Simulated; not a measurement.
# Simulated STM of Rh(111)-(2x1)-Si surface alloy, part 2 of 3

What would an STM show on Rh(111)-(2x1)-Si surface alloy at several biases?

Plane-wave DFT, PBE, built-in PAW (the session's first sound run).

So far, work function, upper face (eV): step 2 (relaxing the slab) 4.86.

## 3. Images and spectra

This step: plane-wave DFT, PBE, built-in PAW; Tersoff-Hamann images.

In the Tersoff-Hamann model the current follows the density of the states between the Fermi level and the bias, at the tip's place. That density is a faint tail, so the mesh is dense, empty bands are added and converged tightly, and narrow windows give the spectrum.

File input.yaml:

```yaml
crystal:
  lattice:
    - [5.3740115369, 0.0, 0.0]
    - [1.3435028843, 2.3270152556, 0.0]
    - [0.0, 0.0, 23.8817930688]
  atoms:
    - { symbol: Rh, position: [0.0, 0.0, 0.3559196739] }
    - { symbol: Rh, position: [0.5, 0.0, 0.3559196739] }
    - { symbol: Rh, position: [0.16666667, 0.33333333, 0.4477859343] }
    - { symbol: Rh, position: [0.66666667, 0.33333333, 0.4477859343] }
    - { symbol: Rh, position: [0.3357367561, 0.6642632439, 0.5421123908] }
    - { symbol: Rh, position: [0.8349602682, 0.6650397318, 0.5407233405] }
    - { symbol: Rh, position: [0.0051953879, -0.0051953879, 0.6338109276] }
    - { symbol: Si, position: [0.4970275216, 0.0029724784, 0.6257160182] }
kpoints:
  mp_grid: { grid: [12, 24, 1] }
hamiltonian:
  xc: pbe
scf:
  occupations: { method: fermi_dirac, width: 0.05 }
  convergence: { dr2_threshold: 1.0e-09 }
  n_extra_bands: 18
efield:
  axis: 3
  dipole_correction: true
  ramp_position: 0.97
  ramp_width: 0.06
output:
  band_densities:
    - { e_range: [-0.05, 0] }
    - { e_range: [-0.4, 0] }
    - { e_range: [-1.2, 0] }
    - { e_range: [0, 0.05] }
    - { e_range: [0, 0.4] }
    - { e_range: [0, 1.2] }
    - { e_range: [-2.0, -1.8] }
    - { e_range: [-1.8, -1.6] }
    - { e_range: [-1.6, -1.4] }
    - { e_range: [-1.4, -1.2] }
    - { e_range: [-1.2, -1.0] }
    - { e_range: [-1.0, -0.8] }
    - { e_range: [-0.8, -0.6] }
    - { e_range: [-0.6, -0.4] }
    - { e_range: [-0.4, -0.2] }
    - { e_range: [-0.2, 0.0] }
    - { e_range: [0.0, 0.2] }
    - { e_range: [0.2, 0.4] }
    - { e_range: [0.4, 0.6] }
    - { e_range: [0.6, 0.8] }
    - { e_range: [0.8, 1.0] }
    - { e_range: [1.0, 1.2] }
    - { e_range: [1.2, 1.4] }
    - { e_range: [1.4, 1.6] }
    - { e_range: [1.6, 1.8] }
    - { e_range: [1.8, 2.0] }
  band_residual_tolerance: 0.0001
  dos: { projected: true, e_range: [-5, 4] }
  write_potential: true
  write_density: true
  volumetric_format: npy
```

The run is started by

```
> dft run input.yaml --threads 2 --pin off --max-ram 3072MiB --backend cpu --events-out ev --progress --plain --runs-dir out
```

Numbers of over 12 decimals in the logs are rounded to 6 here.

The log of the run:

```text
[...]
Crystal: 8 atoms, lattice volume = 298.652 Å³
Basis set: ecut = 420 eV, 5837 PW (Γ)
Bands: 80, of which v1, the nominal top of the filled ones, is band 62 counted from 1 (61 counted from 0)
Symmetry: 2 space group operations
[...]
k-points: 85 of 288 (time reversal used)
[...]
SCF iter   1: F=—  HF=-45454.561111 eV  |F-HF|=—  |Δ(HF+E_count)|=         —  Δρ=1.16e-2  dr2=5.39e0  ethr=1.77e-3  p=0.047 e·Å  D=2.83e-2 V/Å  ΔV_dip=-0.68 eV  dr2_dipole=2.33e0  V_vac-E_F(+/−)=4.37/5.04 eV  ⟨swp⟩=8.7  Hψ=34026  notcnv=0  defer=288
[...]
SCF iter  12: F=-45454.495087 eV  HF=-45454.495087 eV  |F-HF|=1.24e-10  |Δ(HF+E_count)|=  9.17e-10  Δρ=1.71e-7  dr2=1.57e-10  ethr=1.00e-12  p=0.021 e·Å  D=1.25e-2 V/Å  ΔV_dip=-0.30 eV  dr2_dipole=8.95e-13  V_vac-E_F(+/−)=4.87/5.17 eV  ⟨swp⟩=20.9  Hψ=26967  notcnv=0
SCF 1 converged in 12 iterations: F = -45454.495087 eV  dr2 = 1.57e-10
[...]
SCF converged after 12 iterations
Free energy (F): -45454.495087 eV
[...]
Internal energy: -45454.404302 eV  (E = F + TS)
E sigma→0 (E₀):  -45454.449695 eV
Entropy (-TS):   -0.090785 eV (-11.348 meV/atom)
Fermi energy:    4.564575 eV
Dipole field:    D = 0.012539 V/Å  (p = 0.020695 e·Å, saw-weighted, corrected)
Work function:   Φ+ = 4.8710 eV   Φ− = 5.1705 eV
[...]
--- Band table (eV; the first three rows and the last of 85) ---
  k-point 0: bands = [... 58 lower, 4.1664, 4.2174, 4.3755, 4.7875, 4.8634, 4.9894, 5.0861, 5.1971, ... 14 higher]
  k-point 1: bands = [... 58 lower, 4.1292, 4.1967, 4.4007, 4.5437, 4.8077, 4.8935, 4.9381, 5.2307, ... 14 higher]
  k-point 2: bands = [... 58 lower, 4.0007, 4.2089, 4.2669, 4.4361, 4.5741, 4.8668, 4.9010, 4.9698, ... 14 higher]
  k-point 84: bands = [... 58 lower, 4.2020, 4.5930, 4.9483, 4.9702, 5.2069, 5.2972, 6.2431, 7.4151, ... 14 higher]
--- Band densities, each state counted as filled ---
  window                                       electrons  max residual (eV)  cut levels
  e_range: [-0.05, 0]                           0.618056             5.9e-6           0
  e_range: [-0.4, 0]                            4.402778             5.9e-6           0
  e_range: [-1.2, 0]                           13.534722             5.9e-6           0
  e_range: [0, 0.05]                            0.625000             1.1e-5           0
  e_range: [0, 0.4]                             5.152778             3.0e-5           0
  e_range: [0, 1.2]                            10.673611             4.5e-5           0
  e_range: [-2, -1.8]                           2.409722             3.3e-6           0
  e_range: [-1.8, -1.6]                         2.326389             3.1e-6           0
  e_range: [-1.6, -1.4]                         2.111111             3.3e-6           0
  e_range: [-1.4, -1.2]                         2.201389             3.3e-6           0
  e_range: [-1.2, -1]                           2.354167             3.3e-6           0
  e_range: [-1, -0.8]                           2.305556             3.3e-6           0
  e_range: [-0.8, -0.6]                         2.409722             3.3e-6           0
  e_range: [-0.6, -0.4]                         2.062500             3.3e-6           0
  e_range: [-0.4, -0.2]                         2.402778             3.3e-6           0
  e_range: [-0.2, 0]                            2.000000             5.9e-6           0
  e_range: [0, 0.2]                             2.416667             2.2e-5           0
  e_range: [0.2, 0.4]                           2.736111             3.0e-5           0
  e_range: [0.4, 0.6]                           2.250000             3.7e-5           0
  e_range: [0.6, 0.8]                           1.659722             4.5e-5           0
  e_range: [0.8, 1]                             0.840278             3.8e-5           0
  e_range: [1, 1.2]                             0.770833             4.0e-5           0
  e_range: [1.2, 1.4]                           0.611111             2.9e-5           0
  e_range: [1.4, 1.6]                           0.569444             3.1e-5           0
  e_range: [1.6, 1.8]                           0.534722             2.9e-5           0
  e_range: [1.8, 2]                             0.493056             3.8e-5           0
```

It took 2.3 min on 2 threads of Arm Neoverse V2, shared host; peak memory 2 GiB.

Numbers from this step:

```yaml
energy_at_zero_smearing: -45454.4497 eV
work_function_upper_face: 4.871 eV
work_function_lower_face: 5.170 eV
dipole_along_the_normal: 0.02070 e·Å
decay_constant_at_minus_0p05_v: 1.161 Å⁻¹
decay_constant_at_minus_0p4_v: 1.186 Å⁻¹
decay_constant_at_minus_1p2_v: 1.218 Å⁻¹
decay_constant_at_plus_0p05_v: 1.177 Å⁻¹
decay_constant_at_plus_0p4_v: 1.174 Å⁻¹
decay_constant_at_plus_1p2_v: 1.121 Å⁻¹
step_between_the_vacuum_levels: -0.2994 eV
```

Tip height over the top atom over a1 and a2. Constant current at the density 4.090e-05 e/Å^3, sample bias +0.05 V.

Ten even steps from '_' (2.22 Å) to '@' (2.77 Å):
```
@@@@@@%%**==::..________..::==**%%@@
@@@@@@%%**==::..________..::--++##%%
@@@@@@%%##++--..________....--++**%%
%%@@@@%%##++--..________....::==++##
##%%%%%%##++--..________....::--++**
**##%%##**++--..______....::::--==++
****####**++--..______..::::----==++
++++****++==--..______..::----======
++++++++++==--..______..::--==++++++
++++======--::..______..::==++++++++
**++====----::..______..--==++******
**++==----::::..______..--==**######
##**++==--::....______..--==**##%%%%
%%##**==--::....______..::==**##%%%%
@@%%##++--::..________..::==**##%%@@
@@@@%%**==::..________..::==**##%%@@
@@@@%%##++--..__________::--++##%%@@
@@@@@@##++--::..________..--++##%%@@
```
Columns: a1 from 0 to 0.944; rows upwards: a2 from 0 to 0.944.

Tip height over the top atom over a1 and a2. Constant current at the density 7.220e-05 e/Å^3, sample bias -0.05 V.

Ten even steps from '_' (2.14 Å) to '@' (2.75 Å):
```
@@@@@@##**==::..__....::--==**##%%@@
@@@@@@%%**==::..____..::--==**##%%@@
@@@@@@%%**==::..____..::--==++##%%@@
@@@@%%%%**==::..____..::--==++**##%%
%%%%%%##**==::..____..::--==++**##%%
%%%%%%##**==::..____..::--==++**##%%
%%%%%%##**==::..____..::--==++**####
########**==::..____..::==++****####
######**++==::..____..::==++**######
######**++==::..____..::==++**####%%
%%####**++--::..____..::==++####%%%%
%%####**==--::..____..::==**##%%%%%%
%%%%##**==--::..____..::==**##%%%%@@
@@%%##**==--::..____..::==**##%%@@@@
@@%%%%**++--::..____..::==++##%%@@@@
@@@@%%##++--::..____..::==++##%%@@@@
@@@@%%##++--::..__....::--++##%%@@@@
@@@@%%##**==::..__....::--++**%%@@@@
```
Columns: a1 from 0 to 0.944; rows upwards: a2 from 0 to 0.944.

Tip height over the top atom over a1 and a2. Constant current at the density 1.838e-05 e/Å^3, sample bias -0.4 V.

Ten even steps from '_' (3.79 Å) to '@' (4.14 Å):
```
@@@@%%##++--::______..::==**##%%@@@@
@@@@%%##++==::______..::==**##%%@@@@
@@@@%%##++==::______..::==++##%%@@@@
@@@@%%##++==::______..::==++##%%@@@@
@@@@%%##++==::______..::==++##%%@@@@
@@@@%%##++==::______..::==**##%%@@@@
@@@@%%##++==::______..::==**##%%@@@@
@@@@%%##++==::______..::==**##%%@@@@
@@@@%%##++--::______..::==**##%%@@@@
@@%%%%##++--::______..::==**##%%@@@@
@@@@%%**++--::______..::==**##%%@@@@
@@@@%%**++--::______..::==**##%%@@@@
@@@@%%**++--::______..::==**##%%@@@@
@@@@%%##++--::______..::==**##%%@@@@
@@@@%%##++--::______..::==**##%%@@@@
@@@@%%##++--::______..::==**##%%@@@@
@@@@%%##++--::______..::==**##%%@@@@
@@@@%%##++--::______..::==**##%%@@@@
```
Columns: a1 from 0 to 0.944; rows upwards: a2 from 0 to 0.944.

Tip height over the top atom over a1 and a2. Constant current at the density 1.294e-03 e/Å^3, sample bias -1.2 V.

Values in Å, 12 rows by 16 columns, each cell a mean:
```
2.72 2.70 2.66 2.58 2.47 2.36 2.28 2.24 2.25 2.28 2.32 2.38 2.47 2.56 2.64 2.69
2.71 2.70 2.66 2.59 2.48 2.37 2.28 2.24 2.25 2.28 2.32 2.38 2.45 2.54 2.62 2.68
2.68 2.68 2.65 2.59 2.49 2.38 2.28 2.23 2.23 2.27 2.32 2.38 2.45 2.52 2.59 2.65
2.66 2.66 2.64 2.58 2.49 2.38 2.28 2.22 2.22 2.27 2.32 2.38 2.45 2.52 2.58 2.63
2.64 2.64 2.61 2.56 2.48 2.38 2.28 2.21 2.21 2.26 2.32 2.39 2.46 2.52 2.58 2.62
2.63 2.62 2.59 2.54 2.46 2.37 2.28 2.21 2.21 2.25 2.33 2.40 2.48 2.54 2.59 2.62
2.64 2.62 2.58 2.52 2.44 2.36 2.28 2.22 2.21 2.25 2.33 2.41 2.49 2.56 2.61 2.64
2.65 2.62 2.57 2.51 2.43 2.35 2.28 2.23 2.22 2.25 2.33 2.42 2.51 2.58 2.63 2.65
2.68 2.64 2.58 2.51 2.42 2.34 2.28 2.24 2.23 2.26 2.33 2.42 2.51 2.59 2.65 2.68
2.70 2.66 2.60 2.52 2.43 2.34 2.28 2.24 2.24 2.27 2.33 2.41 2.51 2.60 2.66 2.69
2.71 2.69 2.63 2.54 2.44 2.34 2.28 2.25 2.25 2.27 2.33 2.40 2.50 2.59 2.66 2.70
2.72 2.70 2.64 2.56 2.45 2.35 2.28 2.25 2.25 2.28 2.32 2.40 2.49 2.58 2.65 2.70
```
Columns: a1 from 0 to 0.944; rows upwards: a2 from 0 to 0.944.

Density over a1 and a2. Constant height 4 Å over the top atom, sample bias -1.2 V.

Ten even steps from '_' (2.46 × 1e-5 e/Å³) to '@' (4.90 × 1e-5 e/Å³):
```
@@@@%%**++--..________..::==++##%%@@
@@@@%%**++--..________..::--++##%%@@
@@@@%%**++--..________..::--++##%%@@
@@@@%%**++--..________..::--++##%%@@
@@@@%%**++--..________..::--++**%%@@
@@@@%%**++--..________..::--++**%%@@
@@%%%%**++--..________..::==++**%%%%
@@%%##**++--..________..::==++##%%%%
@@%%##**==--..________..::==++##%%%%
@@%%##**==--..________..::==++##%%@@
@@%%##**==--..________..::==++##%%@@
@@%%##**==--..________..::==++##%%@@
@@%%##**==--..________..::==**##%%@@
@@@@##**==--..________..::==**##%%@@
@@@@%%**==--..________..::==**##%%@@
@@@@%%**==--..________..::==++##%%@@
@@@@%%**==--..________..::==++##%%@@
@@@@%%**++--..________..::==++##%%@@
```
Columns: a1 from 0 to 0.944; rows upwards: a2 from 0 to 0.944.

Local density of states 4 A over the top atom against energy, zero at the Fermi level; values in e/(Å³ eV):

```
energy (eV)  mean over the cell  over Si (atom 8)  over Rh (atom 7)
      -1.90              8.1e-6            6.4e-6            9.1e-6
      -1.70              4.4e-6            2.9e-6            5.6e-6
      -1.50              5.1e-6            2.8e-6            7.1e-6
      -1.30              8.8e-6            7.0e-6            1.1e-5
      -1.10              1.7e-5            1.4e-5            2.0e-5
      -0.90              2.2e-5            1.7e-5            2.8e-5
      -0.70              2.5e-5            1.6e-5            3.5e-5
      -0.50              2.4e-5            1.7e-5            3.2e-5
      -0.30              4.2e-5            2.6e-5            6.2e-5
      -0.10              5.0e-5            3.3e-5            6.9e-5
      -0.03              4.8e-5            3.2e-5            6.7e-5
       0.03              2.5e-5            1.7e-5            3.5e-5
       0.10              3.6e-5            2.4e-5            5.1e-5
       0.30              3.5e-5            2.7e-5            4.8e-5
       0.50              3.0e-5            2.0e-5            4.2e-5
       0.70              5.0e-5            2.6e-5            7.8e-5
       0.90              4.9e-5            3.5e-5            6.5e-5
       1.10              6.1e-5            3.2e-5            9.5e-5
       1.30              4.4e-5            4.0e-5            5.2e-5
       1.50              8.7e-5            5.7e-5            1.2e-4
       1.70              3.3e-5            3.0e-5            3.9e-5
       1.90              8.5e-5            6.3e-5            1.1e-4
```

States from 0 to 0.05 eV. Table of planar mean of the window's density by height over the top atom:

```
height over the top atom (Å)  planar mean of the window's density (e/Å³)
                        1.50                                      4.2e-4
                        1.75                                      2.4e-4
                        2.00                                      1.3e-4
                        2.25                                      7.3e-5
                        2.50                                      4.1e-5
                        2.75                                      2.3e-5
                        3.00                                      1.3e-5
                        3.25                                      7.2e-6
                        3.50                                      4.0e-6
                        3.75                                      2.2e-6
                        4.00                                      1.2e-6
                        4.25                                      6.9e-7
                        4.50                                      3.8e-7
                        4.75                                      2.1e-7
                        5.00                                      1.2e-7
                        5.25                                      6.4e-8
                        5.50                                      3.5e-8
                        5.75                                      1.9e-8
                        6.00                                      1.1e-8
                        6.25                                      5.9e-9
                        6.50                                      3.3e-9
                        6.75                                      1.8e-9
                        7.00                                      1.0e-9
```

Projected DOS per atom over height of the atomic layer and energy from the Fermi level. Layers: Rh2 Rh2 Rh2 SiRh from below.

Ten even steps from '_' (0.14 states/eV) to '@' (2.45 states/eV), each cell a mean:
```
______..
________
______..
________
______..
______..
____....
::..::..
**##++::
####==::
**++====
##++====
##==**==
**==++==
##====++
@@****==
%%####==
++****==
--==++::
++++**--
++++--..
++%%++..
```
Columns: height of the atomic layer (Å) from 8.5 to 15.0; rows upwards: energy from the Fermi level (eV) from -4.97 to 3.92.

Band density in the ca plane at fractional y = 0.000, with atoms of Rh and Si within 0.2 Å of it.

Values in units of 1e-2 Å⁻³, 8 rows by 16 columns, each cell a mean:
```
0.0 1.0 4.0 2.2 0.1 0.1 0.1 0.1 0.7 1.9 0.5 0.0 0.0 0.0 0.0 0.0
0.0 0.2 0.4 0.2 0.5 0.4 0.3 0.4 0.1 0.3 0.2 0.0 0.0 0.0 0.0 0.0
0.0 0.2 0.8 0.3 0.3 0.3 0.2 0.3 0.1 0.1 0.1 0.0 0.0 0.0 0.0 0.0
0.0 0.8 5.7 3.6 0.1 0.1 0.0 0.1 0.1 0.1 0.1 0.0 0.0 0.0 0.0 0.0
0.0 0.5 3.0 2.7 0.1 0.1 0.1 0.1 0.1 0.1 0.1 0.0 0.0 0.0 0.0 0.0
0.0 0.1 0.4 0.1 0.6 0.7 0.2 0.6 0.1 0.1 0.1 0.0 0.0 0.0 0.0 0.0
0.0 0.2 0.8 0.3 0.5 0.6 0.2 0.3 0.2 0.6 0.2 0.0 0.0 0.0 0.0 0.0
0.0 1.1 6.4 5.9 0.1 0.1 0.1 0.1 1.2 3.4 0.8 0.0 0.0 0.0 0.0 0.0
```
Columns run along c (16.0 Å, from fractional 0.25 to 0.92 of the cell), rows up along a (5.4 Å). Atoms in or near the plane, at fractional coordinates: Rh at (0.36, 0.00), Rh at (0.36, 0.50), Rh at (0.63, 0.01), Si at (0.63, 0.50).

Band density in the ca plane at fractional y = 0.000, with atoms of Rh and Si within 0.2 Å of it.

Values in Å⁻³, 8 rows by 16 columns, each cell a mean:
```
0.00 0.03 0.20 0.12 0.01 0.01 0.01 0.01 0.07 0.21 0.05 0.00 0.00 0.00 0.00 0.00
0.00 0.01 0.03 0.01 0.04 0.03 0.03 0.05 0.01 0.03 0.01 0.00 0.00 0.00 0.00 0.00
0.00 0.01 0.05 0.02 0.03 0.03 0.02 0.03 0.01 0.01 0.01 0.00 0.00 0.00 0.00 0.00
0.00 0.04 0.28 0.19 0.01 0.01 0.00 0.01 0.01 0.01 0.01 0.00 0.00 0.00 0.00 0.00
0.00 0.03 0.19 0.12 0.01 0.01 0.01 0.01 0.01 0.01 0.01 0.00 0.00 0.00 0.00 0.00
0.00 0.01 0.02 0.01 0.05 0.04 0.02 0.04 0.01 0.01 0.00 0.00 0.00 0.00 0.00 0.00
0.00 0.01 0.05 0.02 0.03 0.03 0.01 0.03 0.02 0.08 0.02 0.00 0.00 0.00 0.00 0.00
0.00 0.04 0.29 0.20 0.01 0.01 0.00 0.01 0.10 0.32 0.07 0.00 0.00 0.00 0.00 0.00
```
Columns run along c (16.0 Å, from fractional 0.25 to 0.92 of the cell), rows up along a (5.4 Å). Atoms in or near the plane, at fractional coordinates: Rh at (0.36, 0.00), Rh at (0.36, 0.50), Rh at (0.63, 0.01), Si at (0.63, 0.50).

Band density in the ca plane at fractional y = 0.000, with atoms of Rh and Si within 0.2 Å of it.

Ten steps, logarithmic in the rise over the least value, from '0' (0.0 Å⁻³) to '9' (1.5 Å⁻³), each cell a mean:
```
00124688974112211112112689875310000000000000
00013567653123332233321467754210000000000000
00012334332355432345532234432110000000000000
00012233221355433345542122221100000000000000
00012455542234432244432122221100000000000000
00123578864112221122222212222100000000000000
00124689974111110011111111222100000000000000
00124688974112211112111111222100000000000000
00113567753233331233322112221100000000000000
00012344332355432244542122221100000000000000
00012233222356532245542133332100000000000000
00013455542244432234431356653210000000000000
00124688863112221122212579875310000000000000
00124689974111110011113699986310000000000000
```
Columns run along c (16.0 Å, from fractional 0.25 to 0.92 of the cell), rows up along a (5.4 Å). Atoms in or near the plane, at fractional coordinates: Rh at (0.36, 0.00), Rh at (0.36, 0.50), Rh at (0.63, 0.01), Si at (0.63, 0.50).

By hand: a state at energy E under a flat barrier decays with κ = 0.512 √(barrier in eV) Å⁻¹. For the window at +0.05 V the mean barrier is 4.87 − (+0.03) = 4.85 eV, so κ = 1.13 Å⁻¹ for states at the zone centre; the fit gives 1.18 Å⁻¹. It is larger, as for states with momentum along the surface, which decay faster.

Over the biases and setpoints the corrugation runs from 0.29 to 0.68 Å.

(Part 2 of 3 ends here.)

[Logs are printed without paths, hosts, clocks, repeated set-up lines and the standing remarks that a program may print on its own settings, such as how far it seeks lower states.]

[Hosts, paths, dates, database ids (printed as entryN), source tags and the programs' standing remarks are cut or masked in the printed files.]
